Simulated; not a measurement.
# Dielectric response of Li2O (111) films

How well do thin antifluorite Li2O (111) films screen a perpendicular field?

Main program and level: unnamed code; plane-wave DFT, r2SCAN, built-in PAW.

Most raw output is cut from this account.

### Step 1. The structure

The cell holds 6 atoms: 4 Li and 2 O. Its edges and angles: a = 3.267 Å, b = 3.267 Å, c = 22.001 Å, α = 90.0°, β = 90.0°, γ = 120.0°. It derives from Li2O (antifluorite Li2O). Vacuum lies along c.

### Step 2. Relaxing the slab, 6 atoms, units 2

The structure is relaxed first, because levels and dipoles at a surface follow the positions of the outer atoms.

The input, input.yaml:

```yaml
crystal:
  lattice:
    - [3.26683333, 0.0, 0.0]
    - [-1.63341666, 2.82916065, 0.0]
    - [0.0, 0.0, 22.0010373655]
  atoms:
    - { symbol: Li, position: [0.66666667, 0.33333333, 0.4090716201] }
    - { symbol: O, position: [0.33333333, 0.66666667, 0.4393810801] }
    - { symbol: Li, position: [0.0, 0.0, 0.46969054] }
    - { symbol: Li, position: [0.33333333, 0.66666667, 0.53030946] }
    - { symbol: O, position: [0.0, 0.0, 0.5606189199] }
    - { symbol: Li, position: [0.66666667, 0.33333333, 0.5909283799] }
kpoints:
  mp_grid: { grid: [12, 12, 1] }
hamiltonian:
  xc: r2scan
scf:
  occupations: { method: fixed }
  convergence: { dr2_threshold: 1.0e-09 }
efield:
  axis: 3
  dipole_correction: true
  ramp_position: 0.97
  ramp_width: 0.06
relax:
  f_tol: 0.003
  max_steps: 100
output:
  eigenvalues: true
  write_potential: true
  write_density: true
  volumetric_format: npy
```

On the command line:

```
$ dft run input.yaml --threads 4 --pin off --max-ram 12288MiB --backend cpu --events-out ev --progress --plain --runs-dir out
```

Wall time 31 s (4 threads of Arm Neoverse V1, shared host); peak memory 0.78 GiB.

The steps of the relaxation:

| step | energy less that of the first step (eV) | largest force component (eV/Å) |
| --- | --- | --- |
| 1 | 0.0000 | 0.2659 |
| 2 | -0.0130 | 0.0914 |
| 3 | -0.0155 | 0.0140 |
| 4 | -0.0156 | 0.0096 |
| 5 | -0.0156 | 0.0052 |
| 6 | -0.0156 | 0.0001 |

The run keeps the 6 symmetry operations that it works with, so distortions that break them were not tested.

The atoms that moved most (Å):

| atom | dx | dy | dz | length |
| --- | --- | --- | --- | --- |
| Li1 | 0.000 | 0.000 | 0.066 | 0.066 |
| Li6 | 0.000 | 0.000 | -0.066 | 0.066 |
| O2 | 0.000 | 0.000 | 0.013 | 0.013 |
| O5 | 0.000 | 0.000 | -0.013 | 0.013 |
| Li4 | 0.000 | 0.000 | -0.007 | 0.007 |
| Li3 | 0.000 | 0.000 | 0.007 | 0.007 |

Final coordinates:

```cif
data_structure
_symmetry_space_group_name_H-M 'P 1'
_symmetry_Int_Tables_number 1
_cell_length_a 3.2668
_cell_length_b 3.2668
_cell_length_c 22.0010
_cell_angle_alpha 90.000
_cell_angle_beta 90.000
_cell_angle_gamma 120.000
_cell_volume 203.34
loop_
_atom_site_label
_atom_site_type_symbol
_atom_site_fract_x
_atom_site_fract_y
_atom_site_fract_z
_atom_site_occupancy
Li1 Li 0.66667 0.33333 0.41207 1
O2 O 0.33333 0.66667 0.43997 1
Li3 Li 0.00000 0.00000 0.47002 1
Li4 Li 0.33333 0.66667 0.52998 1
O5 O 0.00000 0.00000 0.56003 1
Li6 Li 0.66667 0.33333 0.58793 1
```

Numbers from this step:

* gap on the k-mesh: 3.437 eV
* dipole along the normal: -1.87e-8 e·Å
* ionisation energy, upper face: 4.190 eV
* electron affinity, upper face: 0.7526 eV

Running mean over 2.667 Å of the planar mean; the ramp of the sawtooth is left out. Table of electron's electrostatic potential energy less the highest filled level by z:

z (Å), electron's electrostatic potential energy less the highest filled level (eV) and a bar from the least value:
```
        3       4.19 ##############################
        4       4.19 ##############################
        5       4.19 ##############################
        6       4.18 ##############################
        7       4.06 #############################
        8       2.59 #####################
        9      -0.26 ######
       10      -1.23 #
       11      -1.33 
       12      -1.23 #
       13      -0.26 ######
       14       2.59 #####################
       15       4.06 #############################
       16       4.18 ##############################
       17       4.19 ##############################
       18       4.19 ##############################
       19       4.19 ##############################
```

The relaxation took 6 steps and lowered the energy by 0.016 eV; the largest force on the free atoms ends at 8.2e-5 eV/Å.

The gap is 3.44 eV, with the valence edge 4.19 eV and the conduction edge 0.75 eV under the upper vacuum level.

### Step 3. Atoms held, 6 atoms, units 2, field 0.05 V/Å

A sawtooth potential applies the field, turning back in the middle of the vacuum. With the dipole correction the typed value is the field outside the slab. The induced dipole is small, so the SCF threshold is tight.

The input, input.yaml:

```yaml
crystal:
  lattice:
    - [3.2668333279, -2.9e-09, 0.0]
    - [-1.6334166614, 2.8291606533, 0.0]
    - [0.0, 0.0, 22.0010373655]
  atoms:
    - { symbol: Li, position: [0.6666666667, 0.3333333333, 0.4120724282] }
    - { symbol: O, position: [0.3333333333, 0.6666666667, 0.4399728104] }
    - { symbol: Li, position: [0.0, 0.0, 0.4700201971] }
    - { symbol: Li, position: [0.3333333333, 0.6666666667, 0.5299798002] }
    - { symbol: O, position: [0.0, 0.0, 0.5600271911] }
    - { symbol: Li, position: [0.6666666667, 0.3333333333, 0.587927573] }
kpoints:
  mp_grid: { grid: [12, 12, 1] }
hamiltonian:
  xc: r2scan
scf:
  occupations: { method: fixed }
  convergence: { dr2_threshold: 1.0e-10 }
efield:
  axis: 3
  dipole_correction: true
  ramp_position: 0.97
  ramp_width: 0.06
  amplitude: 0.05
output:
  write_potential: true
  write_density: true
  volumetric_format: npy
```

The job ended after 7.1 s (4 threads; peak memory 0.74 GiB; 27 s of CPU time).

This step gave:

| Item | Value |
| --- | --- |
| gap on the k-mesh | 3.382 eV |
| dipole along the normal | 0.01160 e·Å |

The dipole is 0.0116 e·Å, and the gap on the mesh 3.382 eV.

### Step 4. Atoms held, 6 atoms, units 2, field -0.05 V/Å

input.yaml, as its differences from that of step 3:

```diff
@@ -24,3 +24,3 @@
   ramp_width: 0.06
-  amplitude: 0.05
+  amplitude: -0.05
 output:
```

Run time: 7.1 s. Hardware: 4 threads; peak memory 0.74 GiB; 27 s of CPU time.

The dipole is -0.0116 e·Å, and the gap on the mesh 3.382 eV.

### Step 5. Response with the atoms held, 6 atoms, units 2

This step: plane-wave DFT, r2SCAN, built-in PAW; response to a field along the normal, atoms held.

The two fields give this film's response with the atoms held: the electronic part.

Numbers from this step:

| Quantity | Value |
| --- | --- |
| equivalent conductor thickness p/(ε₀AE) | 4.543 Å |
| distance between the outer atoms | 3.869 Å |
| thickness | 5.335 Å |

Local field over the applied field, running mean. From the potentials at -0.05 and 0.05 V/Å; running mean over 2.667 Å, taken twice. Table of local field over applied field by z:

| z (Å) | local field over applied field |
| --- | --- |
| 4.5 | 0.996 |
| 5.0 | 0.991 |
| 5.5 | 0.978 |
| 6.0 | 0.951 |
| 6.5 | 0.902 |
| 7.0 | 0.825 |
| 7.5 | 0.724 |
| 8.0 | 0.606 |
| 8.5 | 0.491 |
| 9.0 | 0.400 |
| 9.5 | 0.339 |
| 10.0 | 0.307 |
| 10.5 | 0.299 |
| 11.0 | 0.299 |
| 11.5 | 0.299 |
| 12.0 | 0.307 |
| 12.5 | 0.339 |
| 13.0 | 0.400 |
| 13.5 | 0.491 |
| 14.0 | 0.605 |
| 14.5 | 0.723 |
| 15.0 | 0.825 |
| 15.5 | 0.902 |
| 16.0 | 0.951 |
| 16.5 | 0.978 |
| 17.0 | 0.991 |
| 17.5 | 0.996 |

Electrons, planar mean, per unit field. Table of induced electron density by z:

z (Å), induced electron density (e/Å³ per V/Å) and a bar from the least value:
```
     4.07    0.00000 ###############
     4.48    0.00001 ###############
     4.89    0.00001 ###############
     5.16    0.00002 ###############
     5.57    0.00005 ###############
     5.98    0.00011 ###############
     6.38    0.00022 ################
     6.65    0.00036 ################
     7.06    0.00071 ##################
     7.47    0.00129 ####################
     7.88    0.00211 ########################
     8.15    0.00269 ##########################
     8.56    0.00318 ############################
     8.96    0.00219 ########################
     9.37   -0.00123 ##########
     9.64    0.00058 #################
    10.05   -0.00120 ##########
    10.46   -0.00367 
    10.86   -0.00129 ##########
    11.14    0.00129 ####################
    11.54    0.00367 ##############################
    11.95    0.00120 ####################
    12.36   -0.00058 #############
    12.63    0.00123 ####################
    13.04   -0.00219 ######
    13.45   -0.00318 ##
    13.85   -0.00269 ####
    14.12   -0.00211 ######
    14.53   -0.00129 ##########
    14.94   -0.00071 ############
    15.35   -0.00036 ##############
    15.62   -0.00022 ##############
    16.03   -0.00011 ###############
    16.43   -0.00005 ###############
    16.84   -0.00002 ###############
    17.11   -0.00001 ###############
    17.52   -0.00001 ###############
    17.93    0.00000 ###############
```

By hand: between -0.05 and 0.05 V/Å the dipole changes by 0.02321 e·Å, a slope of 0.2321 e·Å²/V. A perfect conductor of thickness t has p = ε₀AEt, so t = 180.95 × 0.2321 / 9.242 = 4.54 Å (e/ε₀ = 180.95 V·Å, A in Å²).

The induced dipole is that of a conductor 4.54 Å thick.

### Step 6. Field on, atoms free, 6 atoms, field 0.05 V/Å

This step: plane-wave DFT, r2SCAN, built-in PAW.

Now the atoms may follow the field. A weak field makes forces of meV/Å to tens of meV/Å, so the force tolerance is set well below the usual one.

input.yaml, as its differences from that of step 4:

```diff
@@ -24,3 +24,6 @@
   ramp_width: 0.06
-  amplitude: -0.05
+  amplitude: 0.05
+relax:
+  f_tol: 0.0006
+  max_steps: 70
 output:
```

Wall time 18 s (4 threads); peak memory 0.78 GiB; 68 s of CPU time.

Hardly anything moved in the relaxation; the energy changed by under 0.2 meV an atom.

Numbers from this step:

```
gap on the k-mesh       : 3.406 eV
dipole along the normal : 0.01482 e·Å
```

The relaxation took 4 steps and lowered the energy by 8.0e-5 eV; the largest force on the free atoms ends at 2.4e-4 eV/Å.

The dipole is 0.0148 e·Å, and the gap on the mesh 3.406 eV.

### Step 7. Relaxing in the field, 6 atoms, field -0.05 V/Å

The opposite sign, again from the field-free geometry; the difference of the two cancels what relaxes without a field.

input.yaml, as its differences from that of step 6:

```diff
@@ -24,3 +24,3 @@
   ramp_width: 0.06
-  amplitude: 0.05
+  amplitude: -0.05
 relax:
```

It took 18 s on 4 threads; peak memory 0.78 GiB; 68 s of CPU time.

No atom moved by 0.005 Å in the relaxation.

The relaxation took 4 steps and lowered the energy by 8.0e-5 eV; the largest force on the free atoms ends at 2.4e-4 eV/Å.

The dipole is -0.0148 e·Å, and the gap on the mesh 3.406 eV.

### Step 8. Response with the atoms relaxed, 6 atoms, units 2

This step: plane-wave DFT, r2SCAN, built-in PAW; response to a field along the normal, atoms relaxed.

The two relaxed runs give the static response.

Numbers from this step:

| Property | Result |
| --- | --- |
| equivalent conductor thickness p/(ε₀AE) | 5.802 Å |

Local field over the applied field, running mean. From the potentials at -0.05 and 0.05 V/Å; running mean over 2.667 Å, taken twice. Table of local field over applied field by z:

| z (Å) | local field over applied field |
| --- | --- |
| 4.5 | 0.997 |
| 5.0 | 0.993 |
| 5.5 | 0.983 |
| 6.0 | 0.962 |
| 6.5 | 0.895 |
| 7.0 | 0.763 |
| 7.5 | 0.643 |
| 8.0 | 0.495 |
| 8.5 | 0.327 |
| 9.0 | 0.188 |
| 9.5 | 0.153 |
| 10.0 | 0.139 |
| 10.5 | 0.110 |
| 11.0 | 0.103 |
| 11.5 | 0.110 |
| 12.0 | 0.139 |
| 12.5 | 0.153 |
| 13.0 | 0.187 |
| 13.5 | 0.327 |
| 14.0 | 0.495 |
| 14.5 | 0.642 |
| 15.0 | 0.762 |
| 15.5 | 0.894 |
| 16.0 | 0.962 |
| 16.5 | 0.982 |
| 17.0 | 0.993 |
| 17.5 | 0.997 |

The induced dipole is that of a conductor 5.80 Å thick.

### Step 9. Relaxation, 9 atoms, units 3

This step: plane-wave DFT, r2SCAN, built-in PAW.

System of this step: Li2O (111), 3 units. The cell holds 9 atoms: 6 Li and 3 O. Cell: a = 3.267 Å, b = 3.267 Å, c = 24.668 Å, α = 90.0°, β = 90.0°, γ = 120.0°. It derives from Li2O (antifluorite Li2O). Vacuum lies along c.

The next thickness, treated alike, so that differences show the interior and the faces cancel.

The input, input.yaml:

```yaml
crystal:
  lattice:
    - [3.26683333, 0.0, 0.0]
    - [-1.63341666, 2.82916065, 0.0]
    - [0.0, 0.0, 24.6683956091]
  atoms:
    - { symbol: Li, position: [0.66666667, 0.33333333, 0.3648392925] }
    - { symbol: O, position: [0.33333333, 0.66666667, 0.391871434] }
    - { symbol: Li, position: [0.0, 0.0, 0.4189035755] }
    - { symbol: Li, position: [0.33333333, 0.66666667, 0.4729678585] }
    - { symbol: O, position: [0.0, 0.0, 0.5] }
    - { symbol: Li, position: [0.66666667, 0.33333333, 0.5270321415] }
    - { symbol: Li, position: [0.0, 0.0, 0.5810964245] }
    - { symbol: O, position: [0.66666667, 0.33333333, 0.608128566] }
    - { symbol: Li, position: [0.33333333, 0.66666667, 0.6351607075] }
kpoints:
  mp_grid: { grid: [12, 12, 1] }
hamiltonian:
  xc: r2scan
scf:
  occupations: { method: fixed }
  convergence: { dr2_threshold: 1.0e-09 }
efield:
  axis: 3
  dipole_correction: true
  ramp_position: 0.97
  ramp_width: 0.06
relax:
  f_tol: 0.003
  max_steps: 100
output:
  eigenvalues: true
  write_potential: true
  write_density: true
  volumetric_format: npy
  elf: true
```

The job ended after 39 s (4 threads; peak memory 0.92 GiB).

Step by step:

| step | energy less that of the first step (eV) | largest force component (eV/Å) |
| --- | --- | --- |
| 1 | 0.0000 | 0.2638 |
| 2 | -0.0146 | 0.0932 |
| 3 | -0.0182 | 0.0185 |
| 4 | -0.0184 | 0.0138 |
| 5 | -0.0184 | 0.0018 |

The run keeps the 6 symmetry operations that it works with, so distortions that break them were not tested.

The atoms that moved most (Å):

| atom | dx | dy | dz | length |
| --- | --- | --- | --- | --- |
| Li9 | 0.000 | 0.000 | -0.087 | 0.087 |
| Li1 | 0.000 | 0.000 | 0.087 | 0.087 |
| O8 | 0.000 | 0.000 | -0.034 | 0.034 |
| O2 | 0.000 | 0.000 | 0.034 | 0.034 |
| Li3 | 0.000 | 0.000 | 0.028 | 0.028 |
| Li7 | 0.000 | 0.000 | -0.028 | 0.028 |
| Li4 | 0.000 | 0.000 | 0.012 | 0.012 |
| Li6 | 0.000 | 0.000 | -0.012 | 0.012 |

The relaxed structure:

```cif
data_structure
_symmetry_space_group_name_H-M 'P 1'
_symmetry_Int_Tables_number 1
_cell_length_a 3.2668
_cell_length_b 3.2668
_cell_length_c 24.6684
_cell_angle_alpha 90.000
_cell_angle_beta 90.000
_cell_angle_gamma 120.000
_cell_volume 228.00
loop_
_atom_site_label
_atom_site_type_symbol
_atom_site_fract_x
_atom_site_fract_y
_atom_site_fract_z
_atom_site_occupancy
Li1 Li 0.66667 0.33333 0.36836 1
O2 O 0.33333 0.66667 0.39325 1
Li3 Li 0.00000 0.00000 0.42005 1
Li4 Li 0.33333 0.66667 0.47345 1
O5 O 0.00000 0.00000 0.50000 1
Li6 Li 0.66667 0.33333 0.52655 1
Li7 Li 0.00000 0.00000 0.57995 1
O8 O 0.66667 0.33333 0.60675 1
Li9 Li 0.33333 0.66667 0.63164 1
```

The relaxation took 5 steps and lowered the energy by 0.018 eV; the largest force on the free atoms ends at 0.0018 eV/Å.

The gap is 3.52 eV, with the valence edge 4.19 eV and the conduction edge 0.68 eV under the upper vacuum level.

### Step 10. Single point, 9 atoms, units 3, field 0.05 V/Å

The input, input.yaml:

```yaml
crystal:
  lattice:
    - [3.2668333279, -2.9e-09, 0.0]
    - [-1.6334166614, 2.8291606533, 0.0]
    - [0.0, 0.0, 24.6683956091]
  atoms:
    - { symbol: Li, position: [0.6666666667, 0.3333333333, 0.3683550453] }
    - { symbol: O, position: [0.3333333333, 0.6666666667, 0.3932511305] }
    - { symbol: Li, position: [0.0, 0.0, 0.4200515667] }
    - { symbol: Li, position: [0.3333333333, 0.6666666667, 0.4734529238] }
    - { symbol: O, position: [0.0, 0.0, 0.5000000004] }
    - { symbol: Li, position: [0.6666666667, 0.3333333333, 0.5265470768] }
    - { symbol: Li, position: [0.0, 0.0, 0.5799484336] }
    - { symbol: O, position: [0.6666666667, 0.3333333333, 0.6067488688] }
    - { symbol: Li, position: [0.3333333333, 0.6666666667, 0.6316449542] }
kpoints:
  mp_grid: { grid: [12, 12, 1] }
hamiltonian:
  xc: r2scan
scf:
  occupations: { method: fixed }
  convergence: { dr2_threshold: 1.0e-10 }
efield:
  axis: 3
  dipole_correction: true
  ramp_position: 0.97
  ramp_width: 0.06
  amplitude: 0.05
output:
  write_potential: true
  write_density: true
  volumetric_format: npy
```

Elapsed: 12 s, on 4 threads; peak memory 0.87 GiB; 45 s of CPU time.

The dipole is 0.0159 e·Å, and the gap on the mesh 3.390 eV.

### Step 11. Single point, 9 atoms, units 3, field -0.05 V/Å

input.yaml, as its differences from that of step 10:

```diff
@@ -27,3 +27,3 @@
   ramp_width: 0.06
-  amplitude: 0.05
+  amplitude: -0.05
 output:
```

Elapsed: 12 s, on 4 threads; peak memory 0.87 GiB.

The dipole is -0.0159 e·Å, and the gap on the mesh 3.390 eV.

### Step 12. Response with the atoms held, 9 atoms, units 3

This step: plane-wave DFT, r2SCAN, built-in PAW; response to a field along the normal, atoms held.

Local field over the applied field, running mean. From the potentials at -0.05 and 0.05 V/Å; running mean over 2.667 Å, taken twice. Local field over applied field against z:

z (Å), local field over applied field and a bar from the least value:
```
      4.5      0.997 ##############################
      5.0      0.991 ##############################
      5.5      0.979 #############################
      6.0      0.953 ############################
      6.5      0.905 ##########################
      7.0      0.829 #######################
      7.5      0.728 ##################
      8.0      0.611 #############
      8.5      0.497 ########
      9.0      0.406 ####
      9.5      0.347 #
     10.0      0.318 
     10.5      0.317 
     11.0      0.331 #
     11.5      0.344 #
     12.0      0.351 ##
     12.5      0.351 ##
     13.0      0.347 #
     13.5      0.336 #
     14.0      0.321 
     14.5      0.315 
     15.0      0.334 #
     15.5      0.382 ###
     16.0      0.463 ######
     16.5      0.571 ###########
     17.0      0.690 ################
     17.5      0.798 #####################
     18.0      0.882 #########################
     18.5      0.940 ###########################
     19.0      0.972 #############################
     19.5      0.988 ##############################
     20.0      0.995 ##############################
     20.5      0.998 ##############################
```

The induced dipole is that of a conductor 6.21 Å thick.

### Step 13. Field on, atoms free, 9 atoms, units 3, field 0.05 V/Å

This step: plane-wave DFT, r2SCAN, built-in PAW.

The same pair of relaxations in the field for this thickness.

input.yaml, as its differences from that of step 11:

```diff
@@ -27,3 +27,6 @@
   ramp_width: 0.06
-  amplitude: -0.05
+  amplitude: 0.05
+relax:
+  f_tol: 0.0006
+  max_steps: 70
 output:
```

The job ended after 23 s (4 threads; peak memory 0.9 GiB; 89 s of CPU time).

Hardly anything moved in the relaxation; the energy changed by under 0.2 meV an atom.

The relaxation took 3 steps and lowered the energy by 1.2e-4 eV; the largest force on the free atoms ends at 5.2e-4 eV/Å.

The dipole is 0.0205 e·Å, and the gap on the mesh 3.444 eV.

### Step 14. Field on, atoms free, 9 atoms, units 3, field -0.05 V/Å

input.yaml, as its differences from that of step 13:

```diff
@@ -27,3 +27,3 @@
   ramp_width: 0.06
-  amplitude: 0.05
+  amplitude: -0.05
 relax:
```

The job ended after 22 s (4 threads; peak memory 0.9 GiB; 87 s of CPU time).

No atom moved by 0.005 Å in the relaxation.

The relaxation took 3 steps and lowered the energy by 1.2e-4 eV; the largest force on the free atoms ends at 5.2e-4 eV/Å.

The dipole is -0.0205 e·Å, and the gap on the mesh 3.444 eV.

### Step 15. Response with the atoms relaxed, 9 atoms, units 3

This step: plane-wave DFT, r2SCAN, built-in PAW; response to a field along the normal, atoms relaxed.

Local field over the applied field, running mean. From the potentials at -0.05 and 0.05 V/Å; running mean over 2.667 Å, taken twice. The local field over applied field by z:

| z (Å) | local field over applied field |
| --- | --- |
| 5 | 0.993 |
| 6 | 0.965 |
| 7 | 0.771 |
| 8 | 0.501 |
| 9 | 0.188 |
| 10 | 0.127 |
| 11 | 0.125 |
| 12 | 0.164 |
| 13 | 0.156 |
| 14 | 0.111 |
| 15 | 0.140 |
| 16 | 0.277 |
| 17 | 0.605 |
| 18 | 0.861 |
| 19 | 0.978 |
| 20 | 0.996 |

The induced dipole is that of a conductor 8.04 Å thick.

[end of part 1 of 2]

[Logs are printed without paths, hosts, clocks, repeated set-up lines and the standing remarks that a program may print on its own settings, such as how far it seeks lower states.]

[Hosts, paths, dates, database ids (printed as entryN), source tags and the programs' standing remarks are cut or masked in the printed files.]

[Maps of the electrostatic potential energy from the program leave out the sawtooth potential of an applied field or a dipole correction, so their vacuum need not be flat; planar profiles and work functions include it.]
